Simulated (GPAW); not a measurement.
# Calculated records

## Quasiparticle gap of NiSe2 (1T monolayer) in GPAW

The cell holds 3 atoms: 1 Ni and 2 Se. Cell: a = 3.451 Å, b = 3.451 Å, c = 13.900 Å, α = 90.0°, β = 90.0°, γ = 120.0°. Vacuum lies along c.

```yaml
method: DFT, LDA, plane waves, PAW (and 1 further level or step)
program: GPAW 26.7.0
settings_of_one_run: cutoff 700 eV, GPAW PAW setups 1.2.1 data release, 9×9×1 k-mesh
cost: 4 runs, 8.8 min in all on 8 MPI ranks of Arm Neoverse V1, shared host (the runs of this entry)
notes: This run has no spin polarisation, although Ni can carry a moment. Values taken over the cell’s volume include its vacuum. The start is a generated structure, not a measured one. Limits: no spin polarisation; no spin-orbit coupling. Bands and cutoff are finite, so the gap is not at the basis limit. The miss can reach some tenths of an eV and take either sign; the mesh is an error of its own. The runs have no spin polarisation. For a closed low-spin shell that is the natural state; where a d or f shell is open it is a constraint, and the gap is then not the crystal’s own.
lda_gap: 0.12 eV, indirect
g0w0_gap_on_the_mesh: 0.73 eV
gw_settings: 9×9×1 mesh, 108 bands, screening to 48 eV, full frequency, Hilbert transform
known_limits: not at the basis limit; no spin polarisation; d states lean on the start; no spin-orbit coupling
```

G0W0 moves the gap on the mesh from 0.11 eV to 0.73 eV (+0.62 eV), with Z of 0.67 and 0.64 at the edges. Only 2 of the mesh's irreducible points were corrected, so a valley elsewhere could overtake.

[Paths, hosts, dates, memory and timing lines, banners, echoed tables and standing remarks are left out of the program output.]

[Logs are printed without paths, hosts, clocks, repeated set-up lines and the standing remarks that a program may print on its own settings, such as how far it seeks lower states.]

[Runs of the session that timed out or met a known fault of the program may be left out.]

[Hosts, paths, dates, database ids (printed as entryN), source tags and the programs' standing remarks are cut or masked in the printed files.]
